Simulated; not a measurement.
# C(111) slab, H on the bottom face (63 atoms): cheaper and dearer calculations compared, part 2 of 3

Aim: see how far forces and energy of C(111) slab, H on the bottom face (63 atoms) move when the settings change, and what each change costs. A setting counts as converged where the r.m.s. difference of forces stays under 1 % of the r.m.s. force.

Kohn-Sham DFT, PBE+D3(BJ), PAW (set soft_2), plane waves.

The cell: 54 C and 9 H. The main run has no spin polarisation.

So far. Step 3 (Accuracy high): Forces differ from the reference by 0.014 meV/Å r.m.s., 9.0e-4 % of their size, well within a tolerance of 1 %. Step 4 (Dispersion off): Forces differ from the reference by 24 meV/Å r.m.s., 1.5 % of their size.

## Step 5: Functional revPBE+D3(BJ)

This functional strengthens the gradient correction of exchange, which tends to weaken binding against PBE. Besides, the parameters of the dispersion term change with the functional.

This step: Kohn-Sham DFT, revPBE+D3(BJ), PAW (set soft_2), plane waves.

Input file input.yaml:

```yaml
crystal:
  lattice:
    - [7.56675, 0.0, 0.0]
    - [-3.78337, 6.553, 0.0]
    - [0.0, 0.0, 17.72367]
  atoms:
    [... the 63 atom lines of step 2 ...]
kpoints:
  mp_grid: { grid: [2, 2, 1] }
hamiltonian:
  xc: revpbe
  dispersion: d3bj
scf:
  occupations: { method: gaussian, width: 0.025 }
output:
  forces: true
  populations: intrinsic
  dos:
    method: { smearing: { sigma: 0.15 } }
    de: 0.1
    projected:
      site_lists:
        C: [C]
        H: [H]
        slab: [0, 1, 2, 3, 4, 5, 6, 7, 8, 9, 10, 11, 12, 13, 14, 15, 16, 17, 18, 19, 20, 21, 22, 23, 24, 25, 26, 27, 28, 29, 30, 31, 32, 33, 34, 35, 36, 37, 38, 39, 40, 41, 42, 43, 44, 45, 46, 47, 48, 49, 50, 51, 52, 53]
        hydrogen: [54, 55, 56, 57, 58, 59, 60, 61, 62]
  eigenvalues: true
```

On the command line:

```sh
$ dft run input.yaml --threads 4 --pin off --max-ram 8192MiB --backend cpu --events-out ev --progress --plain --runs-dir out
```

Numbers of over 12 decimals in the logs are rounded to 6 here.

What it wrote:

```text
[...]
Crystal: 63 atoms, lattice volume = 878.827 Å³
Basis set: ecut = 420 eV, 17183 PW (Γ), exchange–correlation on 108×108×240 points (8 copies of the dense FFT grid, shifted against one another)
Bands: 176, of which v1, the nominal top of the filled ones, is band 113 counted from 1 (112 counted from 0)
Symmetry: 1 space group operations
[...]
k-points: 4
[...]
SCF iter   1: F=—  HF=-13735.591189 eV  |F-HF|=—  |Δ(HF+E_count)|=         —  Δρ=1.93e-2  dr2=1.10e1  ethr=1.77e-3  ⟨swp⟩=9.0  Hψ=4234  notcnv=0  defer=165
[...]
SCF iter  21: F=—  HF=-13734.256389 eV  |F-HF|=—  |Δ(HF+E_count)|=   1.78e-7  Δρ=4.20e-6  dr2=3.32e-7  ethr=2.63e-10  ⟨swp⟩=2.0  Hψ=668  notcnv=0  defer=228
SCF iter  22: F=-13734.256389 eV  HF=-13734.256389 eV  |F-HF|=4.77e-8  |Δ(HF+E_count)|=   1.75e-8  Δρ=1.83e-6  dr2=6.18e-8  ethr=4.44e-11  ⟨swp⟩=25.2  Hψ=6928  notcnv=0
SCF 1 converged in 22 iterations: F = -13734.256389 eV  dr2 = 6.18e-8
[...]
SCF converged after 22 iterations
Free energy (F): -13734.256389 eV
[...]
Internal energy: -13734.231219 eV  (E = F + TS)
E sigma→0 (E₀):  -13734.243804 eV
Entropy (-TS):   -0.025169 eV (-0.400 meV/atom)
Fermi energy:    2.596713 eV
[...]
Σ components = -13734.256389   (vs F -13734.256389, Δ=0.00e0)
--- Forces (eV/Å), atoms counted from 1 ---
  atom   1  C     -0.29696045    -1.16375986    -0.09613470
  atom   2  C      0.92798979     0.53978762     0.89254752
  atom   3  C      0.35565253    -1.20590743    -0.67656902
  atom   4  C      0.50160719     0.12760877     0.68900485
[...]
atom  63  H     -0.02663757    -0.09495366    -1.36629762
  max |Σ_I F_I| component: 2.21e-5 eV/Å
--- Band table (eV) ---
[...]
--- intrinsic populations: 63 sites ---
  site symbol       q [e]
     0      C      3.9753
     1      C      4.1650
     2      C      3.9688
[...]
62      H      0.8351
  spilling = 0.000000 (of n_electrons = 225.000000)
```

The job ended after 31 s (4 threads of Arm Neoverse V2, shared host; peak memory 3.1 GiB; 1.9 min of CPU time).

Forces differ from the reference by 32 meV/Å r.m.s., 2.0 % of their size.

## Step 6: Own harder PAW set (820 eV)

Another set of potentials is tried, to see how much of the result hangs on them. Both sets freeze the same number of core electrons. Besides, the cutoff goes from 420 to 820 eV.

This step: Kohn-Sham DFT, PBE+D3(BJ), PAW (dft set), plane waves.

input.yaml, as its differences from that of step 5:

```diff
@@ -10,4 +10,5 @@
 hamiltonian:
-  xc: revpbe
+  xc: pbe
   dispersion: d3bj
+  pseudopotentials: { kind: paw, source: dft }
 scf:
@@ -16,5 +17,5 @@
   forces: true
-  populations: intrinsic
+  populations: true
   dos:
-    method: { smearing: { sigma: 0.15 } }
+    method: { smearing: { sigma: 0.08 } }
     de: 0.1
```

What it wrote:

```text
[...]
Crystal: 63 atoms, lattice volume = 878.827 Å³
Basis set: ecut = 820 eV, 46937 PW (Γ), exchange–correlation on 144×144×360 points (8 copies of the dense FFT grid, shifted against one another)
Bands: 176, of which v1, the nominal top of the filled ones, is band 113 counted from 1 (112 counted from 0)
Symmetry: 1 space group operations
[...]
k-points: 4
[...]
SCF iter   1: F=—  HF=-13697.003878 eV  |F-HF|=—  |Δ(HF+E_count)|=         —  Δρ=9.19e-2  dr2=7.07e1  ethr=3.10e-3  ⟨swp⟩=8.8  Hψ=4644  notcnv=0  defer=127
[...]
SCF iter  21: F=—  HF=-13674.329294 eV  |F-HF|=—  |Δ(HF+E_count)|=   1.17e-7  Δρ=5.33e-6  dr2=3.27e-7  ethr=5.86e-10  ⟨swp⟩=2.2  Hψ=804  notcnv=0  defer=222
SCF iter  22: F=-13674.329294 eV  HF=-13674.329294 eV  |F-HF|=5.84e-8  |Δ(HF+E_count)|=   5.01e-8  Δρ=2.93e-6  dr2=8.81e-8  ethr=4.44e-11  ⟨swp⟩=30.0  Hψ=8673  notcnv=0
SCF 1 converged in 22 iterations: F = -13674.329294 eV  dr2 = 8.81e-8
[...]
SCF converged after 22 iterations
Free energy (F): -13674.329294 eV
[...]
Internal energy: -13674.302477 eV  (E = F + TS)
E sigma→0 (E₀):  -13674.315885 eV
Entropy (-TS):   -0.026817 eV (-0.426 meV/atom)
Fermi energy:    2.486691 eV
[...]
Σ components = -13674.329294   (vs F -13674.329294, Δ=0.00e0)
--- Forces (eV/Å), atoms counted from 1 ---
  atom   1  C     -0.29996885    -1.16087737    -0.14457924
  atom   2  C      0.91735310     0.53596170     0.97513579
  atom   3  C      0.34287642    -1.20506226    -0.64539839
  atom   4  C      0.50220466     0.12994585     0.68231918
[...]
atom  63  H     -0.02496972    -0.09551444    -1.41613761
  max |Σ_I F_I| component: 6.37e-5 eV/Å
--- Band table (eV) ---
[...]
--- Löwdin populations: 63 sites ---
  site symbol       q [e]
     0      C      3.9583
     1      C      4.1329
     2      C      3.9535
[...]
62      H      0.8291
  spilling = 0.005808 (of n_electrons = 225.000000)
```

Wall time 80 s (4 threads); peak memory 6.8 GiB; 4.9 min of CPU time.

Keys that differ from the reference: hamiltonian.pseudopotentials.kind = "paw" and hamiltonian.pseudopotentials.source = "dft".

Forces differ from the reference by 2.4 meV/Å r.m.s., 0.15 % of their size. It took 80 s and 22 cycles; the reference's time can't be set against it, since the two runs asked for unlike analyses.

## Step 7: Γ point alone

Dropping to Γ tests how far the cell itself samples the zone.

This step: Kohn-Sham DFT, PBE+D3(BJ), PAW (set soft_2), plane waves.

input.yaml, the sections that differ from step 6:

```yaml
kpoints:
  mp_grid: { grid: [1, 1, 1] }
hamiltonian:
  xc: pbe
  dispersion: d3bj
output:
  forces: true
  populations: intrinsic
  dos:
    method: { smearing: { sigma: 0.15 } }
    de: 0.1
    projected:
      site_lists:
        C: [C]
        H: [H]
        slab: [0, 1, 2, 3, 4, 5, 6, 7, 8, 9, 10, 11, 12, 13, 14, 15, 16, 17, 18, 19, 20, 21, 22, 23, 24, 25, 26, 27, 28, 29, 30, 31, 32, 33, 34, 35, 36, 37, 38, 39, 40, 41, 42, 43, 44, 45, 46, 47, 48, 49, 50, 51, 52, 53]
        hydrogen: [54, 55, 56, 57, 58, 59, 60, 61, 62]
  eigenvalues: true
# crystal, scf: as in step 6
```

What it wrote:

```text
[...]
Crystal: 63 atoms, lattice volume = 878.827 Å³
Basis set: ecut = 420 eV, 17183 PW (Γ), exchange–correlation on 108×108×240 points (8 copies of the dense FFT grid, shifted against one another)
Bands: 176, of which v1, the nominal top of the filled ones, is band 113 counted from 1 (112 counted from 0)
Symmetry: 1 space group operations
[...]
k-points: 1
[...]
SCF iter   1: F=—  HF=-13667.466864 eV  |F-HF|=—  |Δ(HF+E_count)|=         —  Δρ=2.41e-2  dr2=1.46e1  ethr=1.77e-3  ⟨swp⟩=9.0  Hψ=1009  notcnv=0  defer=48
[...]
SCF iter  35: F=-13666.273326 eV  HF=-13666.273326 eV  |F-HF|=5.04e-8  |Δ(HF+E_count)|=   2.52e-8  Δρ=2.29e-6  dr2=9.07e-8  ethr=4.44e-11  ⟨swp⟩=24.0  Hψ=1631  notcnv=0
SCF 1 converged in 35 iterations: F = -13666.273326 eV  dr2 = 9.07e-8
[...]
SCF converged after 35 iterations
Free energy (F): -13666.273326 eV
[...]
Internal energy: -13666.214979 eV  (E = F + TS)
E sigma→0 (E₀):  -13666.244152 eV
Entropy (-TS):   -0.058347 eV (-0.926 meV/atom)
Fermi energy:    2.376616 eV
[...]
--- Forces (eV/Å), atoms counted from 1 ---
  atom   1  C     -0.34413370    -1.24091354    -0.19457522
  atom   2  C      0.94687713     0.57296536     1.30901244
  atom   3  C      0.49157005    -1.15486122    -1.08128261
  atom   4  C      0.43314358     0.08421016     0.78624977
  atom   5  C     -0.29922456     0.39898897    -4.27439602
  atom   6  C     -0.50917402    -1.31187229     4.23951018
  atom   7  C     -2.00985809    -0.46592203    -1.13928577
  atom   8  C      1.39572316     0.87974640     0.27003699
  atom   9  C     -0.33847454    -0.90447052    -0.98765909
  atom  10  C     -0.13992511    -0.16702506    -0.15350121
  atom  11  C     -0.21877207     0.49535690    -4.53972161
  atom  12  C     -1.44725066    -0.07367698     4.55430533
  atom  13  C      0.59726014     0.69540525    -1.51110611
  atom  14  C     -0.66703971     0.43259719     3.10735432
[...]
atom  62  H     -0.09161554    -0.27938333     0.50511447
  atom  63  H     -0.01886882    -0.09367298    -1.38817733
  max |Σ_I F_I| component: 3.61e-4 eV/Å
--- Band table (eV) ---
[...]
--- intrinsic populations: 63 sites ---
  site symbol       q [e]
     0      C      3.9722
     1      C      4.1677
     2      C      3.9880
[...]
62      H      0.8333
  spilling = 0.000000 (of n_electrons = 225.000000)
```

Elapsed: 11 s, on 4 threads; peak memory 0.83 GiB; 41 s of CPU time.

Forces differ from the reference by 149 meV/Å r.m.s., 9.3 % of their size, far over a tolerance of 1 %; the energy by +126 meV/atom. The setting is coarser than the default on purpose.

## Step 8: Functional BLYP+D3(BJ)

BLYP pairs Becke exchange with LYP correlation, a common choice for molecules and liquids; it tends to underbind solids. Besides, the parameters of the dispersion term change with the functional.

This step: Kohn-Sham DFT, BLYP+D3(BJ), PAW (set soft_2), plane waves.

input.yaml, as its differences from that of step 7:

```diff
@@ -8,5 +8,5 @@
 kpoints:
-  mp_grid: { grid: [1, 1, 1] }
+  mp_grid: { grid: [2, 2, 1] }
 hamiltonian:
-  xc: pbe
+  xc: blyp
   dispersion: d3bj
@@ -16,3 +16,3 @@
   forces: true
-  populations: intrinsic
+  populations: true
   dos:
```

What it wrote:

```text
[...]
Crystal: 63 atoms, lattice volume = 878.827 Å³
Basis set: ecut = 420 eV, 17183 PW (Γ), exchange–correlation on 108×108×240 points (8 copies of the dense FFT grid, shifted against one another)
Bands: 176, of which v1, the nominal top of the filled ones, is band 113 counted from 1 (112 counted from 0)
Symmetry: 1 space group operations
[...]
k-points: 4
[...]
SCF iter   1: F=—  HF=-13723.222483 eV  |F-HF|=—  |Δ(HF+E_count)|=         —  Δρ=2.25e-2  dr2=1.14e1  ethr=1.77e-3  ⟨swp⟩=9.0  Hψ=4270  notcnv=0  defer=160
[...]
SCF iter  23: F=—  HF=-13721.640051 eV  |F-HF|=—  |Δ(HF+E_count)|=   2.69e-7  Δρ=3.52e-6  dr2=2.04e-7  ethr=2.59e-10  ⟨swp⟩=2.0  Hψ=769  notcnv=0  defer=220
SCF iter  24: F=-13721.640052 eV  HF=-13721.640052 eV  |F-HF|=3.38e-8  |Δ(HF+E_count)|=   1.25e-7  Δρ=2.15e-6  dr2=7.32e-8  ethr=4.44e-11  ⟨swp⟩=27.8  Hψ=6413  notcnv=0
SCF 1 converged in 24 iterations: F = -13721.640052 eV  dr2 = 7.32e-8
[...]
SCF converged after 24 iterations
Free energy (F): -13721.640052 eV
[...]
Internal energy: -13721.610778 eV  (E = F + TS)
E sigma→0 (E₀):  -13721.625415 eV
Entropy (-TS):   -0.029274 eV (-0.465 meV/atom)
Fermi energy:    2.673502 eV
[...]
Σ components = -13721.640052   (vs F -13721.640052, Δ=0.00e0)
--- Forces (eV/Å), atoms counted from 1 ---
  atom   1  C     -0.31151141    -1.16859977    -0.18533911
  atom   2  C      0.93841384     0.50206370     0.69255015
  atom   3  C      0.32978930    -1.20504628    -0.72635989
  atom   4  C      0.50557315     0.13839800     0.67830166
[...]
atom  63  H     -0.02756678    -0.09380781    -1.24635456
  max |Σ_I F_I| component: 3.02e-4 eV/Å
--- Band table (eV) ---
[...]
--- Löwdin populations: 63 sites ---
  site symbol       q [e]
     0      C      3.9555
     1      C      4.1289
     2      C      3.9538
[...]
62      H      0.8314
  spilling = 0.006367 (of n_electrons = 225.000000)
```

Wall time 33 s (4 threads); peak memory 3.1 GiB; 2 min of CPU time.

Forces differ from the reference by 94 meV/Å r.m.s., 5.9 % of their size.

## Step 9: Cost against change

Differences are against the plane-wave reference (Kohn-Sham DFT, PBE+D3(BJ), PAW (set soft_2), plane waves), whose r.m.s. force component is 1.61 eV/Å. Energies are set beside the reference only for runs with its functional, potentials and electron count. Times are for 4 threads of Arm Neoverse V2, shared host. The reference's time includes ELF and grids, which some other runs skip.

```
                        run  Δ force, r.m.s. (meV/Å)  share of r.m.s. force (%)  Δ energy (meV/atom)  cycles  time  host memory (GiB)
                  reference                        -                          -                    -      23  32 s                3.1
              accuracy high                    0.014                     9.0e-4                    0      23  31 s                3.1
             dispersion off                     24.4                       1.52                    -      23  31 s                3.0
   functional revPBE+D3(BJ)                     31.6                       1.96                    -      22  31 s                3.1
own harder PAW set (820 eV)                     2.38                      0.148                    -      22  80 s                6.8
              Γ point alone                      149                       9.26                  126      35  11 s               0.83
     functional BLYP+D3(BJ)                     94.4                       5.87                    -      24  33 s                3.1
```

## Step 10: The reference in detail

With the settings judged, the reference run is read for its physics.

Neighbours are counted within 1.85 Å (C-C), 1.34 Å (C-H).

Length of the force by element and coordination:

```
element  coordination  atoms  mean length of the force (eV/Å)  spread  least  most
      C           all     54                             2.56    1.48  0.329  5.38
      C             3      9                             4.16   0.227   3.68  4.50
      C             4     45                             2.24    1.42  0.329  5.38
      H           all      9                             1.09   0.816  0.169  2.94
```

Intrinsic-atomic-orbital charges by element and coordination:

| element | coordination | atoms | mean charge (e) | spread | least | most |
| --- | --- | --- | --- | --- | --- | --- |
| C | all | 54 | -0.0262 | 0.0667 | -0.185 | 0.0614 |
| C | 3 | 9 | -0.0239 | 0.0193 | -0.0542 | 0.0114 |
| C | 4 | 45 | -0.0266 | 0.0726 | -0.185 | 0.0614 |
| H | all | 9 | 0.157 | 0.0147 | 0.137 | 0.181 |

By region:

```
  region  atoms  mean length of the force (eV/Å)  net charge (e)
    slab     54                             2.56           -1.41
hydrogen      9                             1.09            1.41
```

States in the cell by windows of 1 eV, zero at the Fermi level; the larger projections on atomic orbitals stand beside the total:

| from (eV) | to (eV) | total | slab | C p | C s | H s | hydrogen |
| --- | --- | --- | --- | --- | --- | --- | --- |
| -14 | -13 | 9.0 | 8.7 | 4.5 | 4.1 | 0.3 | 0.3 |
| -13 | -12 | 9.1 | 8.8 | 6.1 | 2.7 | 0.2 | 0.2 |
| -12 | -11 | 17.7 | 16.9 | 11.2 | 5.7 | 0.7 | 0.7 |
| -11 | -10 | 3.7 | 3.5 | 2.6 | 0.9 | 0.3 | 0.3 |
| -10 | -9 | 8.8 | 8.6 | 6.4 | 2.2 | 0.2 | 0.2 |
| -9 | -8 | 24.8 | 23.3 | 20.4 | 2.8 | 1.3 | 1.3 |
| -8 | -7 | 13.7 | 13.0 | 11.6 | 1.4 | 0.6 | 0.6 |
| -7 | -6 | 21.5 | 20.1 | 18.8 | 1.3 | 1.3 | 1.3 |
| -6 | -5 | 14.6 | 14.4 | 13.6 | 0.7 | 0.2 | 0.2 |
| -5 | -4 | 26.8 | 25.5 | 24.3 | 1.1 | 1.3 | 1.3 |
| -4 | -3 | 12.1 | 11.8 | 11.3 | 0.5 | 0.2 | 0.2 |
| -3 | -2 | 3.4 | 3.4 | 3.3 | 0.1 | 0.0 | 0.0 |
| -2 | -1 | 3.4 | 3.4 | 3.4 | 0.0 | 0.0 | 0.0 |
| -1 | 0 | 9.0 | 8.8 | 7.8 | 1.1 | 0.0 | 0.0 |
| 0 | 1 | 10.0 | 9.7 | 8.6 | 1.1 | 0.1 | 0.1 |
| 1 | 2 | 0.2 | 0.0 | 0.0 | 0.0 | 0.0 | 0.0 |
| 2 | 3 | 3.3 | 0.8 | 0.5 | 0.2 | 0.8 | 0.8 |
| 3 | 4 | 4.9 | 1.8 | 1.1 | 0.7 | 1.1 | 1.1 |
| 4 | 5 | 10.5 | 5.2 | 3.2 | 2.0 | 0.7 | 0.7 |

Between -22 and -14 eV lie 46 more states.

The levels nearest the highest filled one (over half full), pooled over k-points and spins:

| level less the highest filled one (eV) | occupation |
| --- | --- |
| -0.0137 | 1.87 |
| -0.0086 | 1.78 |
| -0.0039 | 1.66 |
| -0.0021 | 1.60 |
| -0.0013 | 1.58 |
| 0 | 1.53 |
| 0.0209 | 0.651 |
| 0.0228 | 0.576 |
| 0.0244 | 0.515 |
| 0.0296 | 0.344 |
| 0.0444 | 0.075 |
| 0.0615 | 0.006 |

Planar average of the electrostatic potential energy along the normal, with the Fermi level as zero, after a running mean with a triangular window 4 Å wide at its base:

| height (Å) | potential energy (eV) |
| --- | --- |
| 0.0 | 4.03 |
| 0.4 | 3.89 |
| 1.0 | 3.70 |
| 1.5 | 3.55 |
| 2.1 | 3.36 |
| 2.5 | 3.21 |
| 3.0 | 3.06 |
| 3.5 | 2.84 |
| 4.0 | 2.58 |
| 4.6 | 1.92 |
| 5.0 | 0.99 |
| 5.5 | -0.81 |
| 6.1 | -4.39 |
| 6.5 | -7.11 |
| 7.1 | -10.23 |
| 7.5 | -11.60 |
| 8.0 | -12.04 |
| 8.6 | -12.10 |
| 9.0 | -12.07 |
| 9.6 | -11.90 |
| 10.0 | -11.70 |
| 10.5 | -11.41 |
| 11.1 | -10.62 |
| 11.5 | -9.13 |
| 12.1 | -5.56 |
| 12.6 | -2.30 |
| 13.0 | 0.83 |
| 13.6 | 3.84 |
| 14.0 | 4.79 |
| 14.6 | 4.97 |
| 15.1 | 4.88 |
| 15.5 | 4.75 |
| 16.1 | 4.56 |
| 16.5 | 4.42 |
| 17.1 | 4.23 |
| 17.6 | 4.08 |

Electrostatic potential energy in the ca plane at fractional y = 0.001, with atoms of C and H within 0.2 Å of it. With pseudopotentials it is smooth inside the atoms' cores, unlike the true potential.

Values in eV, 10 rows by 16 columns, each cell a mean:
```
  6   6   6   5   4  -7 -25   0   0   1 -23   1   8   7   7   7
  6   6   6   5   5   4  -2  -2  -8  -1  -2   6   8   7   7   7
  6   6   6   5   4  -5 -22   0   0   2 -19   1   8   7   7   7
  6   6   6   5   4 -18 -36  -1   2   2 -32  -3   8   7   7   7
  6   6   6   5   5   3  -4  -2  -6  -1  -4   6   8   7   7   7
  6   6   6   5   5   1  -9  -1  -3   0  -9   4   8   7   7   7
  6   6   6   5   4 -21 -40  -1   2   2 -35  -5   8   7   7   7
  6   6   6   5   5   1 -13  -1  -3   0 -11   4   8   7   7   7
  6   6   6   5   5   3  -3  -1  -6  -1  -3   6   8   7   7   7
  6   6   6   5   4 -17 -33   0   2   2 -31  -2   8   7   7   7
```
Columns run along c (17.7 Å; values clipped at the 3rd and 97th percentile), rows up along a (7.6 Å). Atoms in or near the plane, at fractional coordinates: C at (0.40, 0.33), C at (0.66, 0.33), C at (0.40, 0.67), C at (0.66, 0.67), C at (0.40, 0.00), C at (0.66, 0.00), H at (0.34, 0.34), H at (0.34, 0.66), H at (0.34, 0.00).

[end of part 2 of 3]

[Logs are printed without paths, hosts, clocks, repeated set-up lines and the standing remarks that a program may print on its own settings, such as how far it seeks lower states.]

[Hosts, paths, dates, database ids (printed as entryN), source tags and the programs' standing remarks are cut or masked in the printed files.]
